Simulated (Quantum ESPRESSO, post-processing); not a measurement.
# 1T-CoCl2, 1 layer: solver and mixing choices, part 6 of 6

Aim: which eigensolver and mixing brings 1T-CoCl2, 1 layer to self-consistency fastest, and whether the result stays the same.

Quantum ESPRESSO 7.5; plane-wave DFT, PBE, GBRV ultrasoft pseudopotentials.

So far. Step 10 (SCF with pw.x: ppcg, local-TF mixing, beta 0.4, history …): The message: “iosys (1): PPCG diagonalization not supported anymore (Dec. 2024)”. This release no longer has that solver; david, paro or rmm-davidson serve. Step 11 (Self-consistent run: paro, local-TF mixing, beta 0.4 …): Counted from each run's own zero (the Fermi level), the vacuum level differs from the first run's by +3 meV.

**12. Self-consistent run: rmm-davidson, local-TF mixing, beta 0.4, history 8**

Contents of c10.in:

```
&control
  prefix = 'c10'
  outdir = './out'
  pseudo_dir = './pseudo'
  calculation = 'scf'
  tprnfor = .true.
/
&system
  ibrav = 0
  nat = 3
  ntyp = 2
  ecutwfc = 40
  ecutrho = 200
  occupations = 'smearing'
  smearing = 'fd'
  degauss = 0.004
  assume_isolated = 'esm'
  esm_bc = 'bc1'
  nspin = 2
  starting_magnetization(2) = 0.5
/
&electrons
  conv_thr = 1e-07
  mixing_beta = 0.4
  electron_maxstep = 80
  mixing_mode = 'local-TF'
  diagonalization = 'rmm-davidson'
  mixing_ndim = 8
/
ATOMIC_SPECIES
  Cl  35.4500  cl_pbe_v1.4.uspp.F.UPF
  Co  58.9332  co_pbe_v1.2.uspp.F.UPF
CELL_PARAMETERS angstrom
  3.54000000000000 0.00000000000000 0.00000000000000
  -1.77000000000000 3.06572992939691 0.00000000000000
  0.00000000000000 0.00000000000000 18.81875671820065
ATOMIC_POSITIONS crystal
  Cl  0.666666666667 0.333333333333 -0.048322977587
  Co  0.000000000000 0.000000000000 0.000000000000
  Cl  0.333333333333 0.666666666667 0.048322977587
K_POINTS automatic
  12 12 1 0 0 0
```

Command:

```bash
$ OMP_NUM_THREADS=1 mpirun -n 4 pw.x -nk 4 -in c10.in > c10.out
```

What it wrote:

```text
[banner, memory and clock lines left out]
Program PWSCF v.7.5 starts
[...]
Message from routine setup:
[...]
number of electrons       =        31.00
     number of Kohn-Sham states=           20
     kinetic-energy cutoff     =      40.0000  Ry
     charge density cutoff     =     200.0000  Ry
[...]
number of k points=    19  Fermi-Dirac smearing, width (Ry)=  0.0040
[...]
Dense  grid:    65645 G-vectors     FFT dimensions: (  32,  32, 162)
[...]
negative rho (up, down):  1.571E-02 1.606E-02
     Starting wfcs are   21 randomized atomic wfcs
[...]
negative rho (up, down):  2.161E-02 2.332E-02
[...]
estimated scf accuracy    <       4.22467828 Ry
     total magnetization       =     4.19 Bohr mag/cell
     absolute magnetization    =     4.44 Bohr mag/cell
[...]
negative rho (up, down):  2.467E-02 2.507E-02
[...]
estimated scf accuracy    <       0.89276277 Ry
     total magnetization       =     3.00 Bohr mag/cell
     absolute magnetization    =     3.51 Bohr mag/cell
[...]
negative rho (up, down):  2.343E-02 2.234E-02
[...]
estimated scf accuracy    <       0.16527522 Ry
     total magnetization       =     3.00 Bohr mag/cell
     absolute magnetization    =     3.10 Bohr mag/cell
[...]
negative rho (up, down):  2.301E-02 2.154E-02
[...]
estimated scf accuracy    <       0.03103580 Ry
     total magnetization       =     2.93 Bohr mag/cell
     absolute magnetization    =     2.98 Bohr mag/cell
[...]
negative rho (up, down):  2.366E-02 2.223E-02
[...]
estimated scf accuracy    <       0.05086583 Ry
     total magnetization       =     1.95 Bohr mag/cell
     absolute magnetization    =     2.06 Bohr mag/cell
[...]
negative rho (up, down):  2.104E-02 2.001E-02
[...]
estimated scf accuracy    <       0.06445366 Ry
     total magnetization       =     2.24 Bohr mag/cell
     absolute magnetization    =     2.32 Bohr mag/cell
[...]
negative rho (up, down):  1.978E-02 1.896E-02
[...]
estimated scf accuracy    <       0.07249050 Ry
     total magnetization       =     1.26 Bohr mag/cell
     absolute magnetization    =     1.38 Bohr mag/cell
[...]
negative rho (up, down):  1.950E-02 1.867E-02
[...]
estimated scf accuracy    <       0.01573224 Ry
     total magnetization       =     1.19 Bohr mag/cell
     absolute magnetization    =     1.29 Bohr mag/cell
[...]
negative rho (up, down):  1.818E-02 1.727E-02
[...]
estimated scf accuracy    <       0.01759610 Ry
     total magnetization       =     1.12 Bohr mag/cell
     absolute magnetization    =     1.21 Bohr mag/cell
[...]
negative rho (up, down):  1.648E-02 1.597E-02
[...]
estimated scf accuracy    <       0.03338547 Ry
     total magnetization       =     1.02 Bohr mag/cell
     absolute magnetization    =     1.11 Bohr mag/cell
[...]
negative rho (up, down):  1.642E-02 1.591E-02
[...]
estimated scf accuracy    <       0.00077730 Ry
     total magnetization       =     1.00 Bohr mag/cell
     absolute magnetization    =     1.04 Bohr mag/cell
[...]
negative rho (up, down):  1.626E-02 1.573E-02
[...]
estimated scf accuracy    <       0.00132323 Ry
     total magnetization       =     1.00 Bohr mag/cell
     absolute magnetization    =     1.03 Bohr mag/cell
[...]
negative rho (up, down):  1.616E-02 1.559E-02
[...]
estimated scf accuracy    <       0.00029546 Ry
     total magnetization       =     1.00 Bohr mag/cell
     absolute magnetization    =     1.03 Bohr mag/cell
[...]
negative rho (up, down):  1.566E-02 1.514E-02
[...]
estimated scf accuracy    <       0.00001996 Ry
     total magnetization       =     1.00 Bohr mag/cell
     absolute magnetization    =     1.04 Bohr mag/cell
[...]
negative rho (up, down):  1.547E-02 1.493E-02
[...]
estimated scf accuracy    <       0.00014489 Ry
     total magnetization       =     1.00 Bohr mag/cell
     absolute magnetization    =     1.03 Bohr mag/cell
[...]
negative rho (up, down):  1.524E-02 1.472E-02
[...]
estimated scf accuracy    <       0.00000853 Ry
     total magnetization       =     1.00 Bohr mag/cell
     absolute magnetization    =     1.04 Bohr mag/cell
[...]
negative rho (up, down):  1.508E-02 1.457E-02
[...]
estimated scf accuracy    <       0.00002180 Ry
     total magnetization       =     1.00 Bohr mag/cell
     absolute magnetization    =     1.04 Bohr mag/cell
[...]
negative rho (up, down):  1.501E-02 1.451E-02
[...]
estimated scf accuracy    <       0.00000156 Ry
     total magnetization       =     1.00 Bohr mag/cell
     absolute magnetization    =     1.04 Bohr mag/cell
[...]
negative rho (up, down):  1.499E-02 1.450E-02
[...]
estimated scf accuracy    <       0.00000061 Ry
     total magnetization       =     1.00 Bohr mag/cell
     absolute magnetization    =     1.04 Bohr mag/cell
[...]
negative rho (up, down):  1.499E-02 1.450E-02
[...]
estimated scf accuracy    <       0.00000012 Ry
     total magnetization       =     1.00 Bohr mag/cell
     absolute magnetization    =     1.04 Bohr mag/cell
[...]
negative rho (up, down):  1.500E-02 1.450E-02
[...]
estimated scf accuracy    <       0.00000018 Ry
     total magnetization       =     1.00 Bohr mag/cell
     absolute magnetization    =     1.04 Bohr mag/cell
[...]
negative rho (up, down):  1.500E-02 1.451E-02
[...]
the Fermi energy is    -5.0034 ev
!    total energy              =    -365.10144375 Ry
     estimated scf accuracy    <          2.9E-09 Ry
     smearing contrib. (-TS)   =      -0.00127583 Ry
     internal energy E=F+TS    =    -365.10016792 Ry
[...]
one-electron contribution =     295.43369423 Ry
     hartree contribution      =    -150.28647661 Ry
     xc contribution           =     -51.76861989 Ry
     ewald contribution        =    -458.47876564 Ry
     total magnetization       =     1.00 Bohr mag/cell
     absolute magnetization    =     1.04 Bohr mag/cell
     convergence has been achieved in  22 iterations
     negative rho (up, down):  1.500E-02 1.451E-02
[...]
Total force =     0.175061     Total SCF correction =     0.000032
[...]
```

It took 1.9 min on 4 MPI ranks of Arm Neoverse N1, shared host; peak memory 0.65 GiB.

Numbers from this step:

* Fermi energy: -5.003 eV
* vacuum line at the lower end of the cell, over the Fermi level: 5.003 eV
* vacuum line at the upper end of the cell, over the Fermi level: 5.003 eV

The program's own clock; routines nest. Time by routine:

```
  routine  wall time (s)  calls
    PWSCF          115.7      1
electrons          112.5      1
  c_bands          73.42     22
    h_psi           53.2   1380
     fftw          51.15  29096
 vloc_psi          46.99   1380
crmmdiagg          25.08    160
 sum_band          17.45     22
   wfcrot          16.68    170
  mix_rho           12.4     22
     ffts           7.57   2673
     newd           4.86     23
 v_of_rho           4.32     23
   calbec            4.1   1640
```

Counted from each run's own zero (the Fermi level), the vacuum level differs from the first run's by +1 meV.

**13. The series side by side**

All levels:

```
                                             level  vacuum level over the Fermi level (eV)  its change from the first (meV)  energy from the first (meV an atom)  SCF iterations  wall time (s)  peak memory (GiB)  CPU time (s)
       david, local-TF mixing, beta 0.4, history 8                                   5.002                                0                                    0              27          156.4               0.66         624.7
          david, plain mixing, beta 0.4, history 8                                   5.003                              1.1                              2.72e-4              34          163.7               0.66         654.4
          david, plain mixing, beta 0.7, history 8                                   5.003                              0.3                             0.001111              32          187.4               0.66         748.9
             david, TF mixing, beta 0.4, history 8                                   5.004                              1.3                              4.54e-5              35          169.9               0.66         678.8
       david, local-TF mixing, beta 0.7, history 8                                   5.002                             -0.6                              8.62e-4              29            165                0.6         659.2
       david, local-TF mixing, beta 0.2, history 8                                   5.009                              6.4                             0.001043              32          176.6               0.66         705.3
       david, local-TF mixing, beta 0.4, history 4                                   5.004                                2                             0.001247              24            139               0.62         555.3
          cg, local-TF mixing, beta 0.4, history 8                                   5.007                              4.7                             0.001066              18          123.9               0.59         494.4
        paro, local-TF mixing, beta 0.4, history 8                                   5.005                              2.9                              1.13e-4              18          277.8               0.64          1110
rmm-davidson, local-TF mixing, beta 0.4, history 8                                   5.003                                1                              6.12e-4              22          116.3               0.65         464.6
```

**14. What came out**

| Quantity | Value |
| --- | --- |
| fastest | rmm-davidson, local-TF mixing, beta 0.4, history 8: 1.9 min, 22 iterations |
| slowest that converged | paro, local-TF mixing, beta 0.4, history 8: 4.6 min, 18 iterations |
| fewest iterations | cg, local-TF mixing, beta 0.4, history 8: 18 |
| largest change of the vacuum level | 6 meV |

The fastest choice is rmm-davidson, local-TF mixing, beta 0.4, history 8: 1.9 min, 22 iterations. The converged runs took 18 to 35 iterations and agree within 7 meV in the vacuum level; counts also move with the parallel layout and the random start, so differences of a few iterations rank nothing. Refused or stopped by an error: ppcg, local-TF mixing, beta 0.4, history 8. The sheet is magnetic and may have a gap, in which case the Fermi level sits where the smearing puts it. The times come from a shared host and are rough. Peak memory is sampled during the run and can miss the peak. The geometry is as built, not relaxed.

[Logs are printed without paths, hosts, clocks, repeated set-up lines and the standing remarks that a program may print on its own settings, such as how far it seeks lower states.]

[Hosts, paths, dates, database ids (printed as entryN), source tags and the programs' standing remarks are cut or masked in the printed files.]

[Maps of the electrostatic potential energy from the unnamed code leave out the sawtooth potential of an applied field or a dipole correction, so their vacuum need not be flat; planar profiles and work functions include it.]
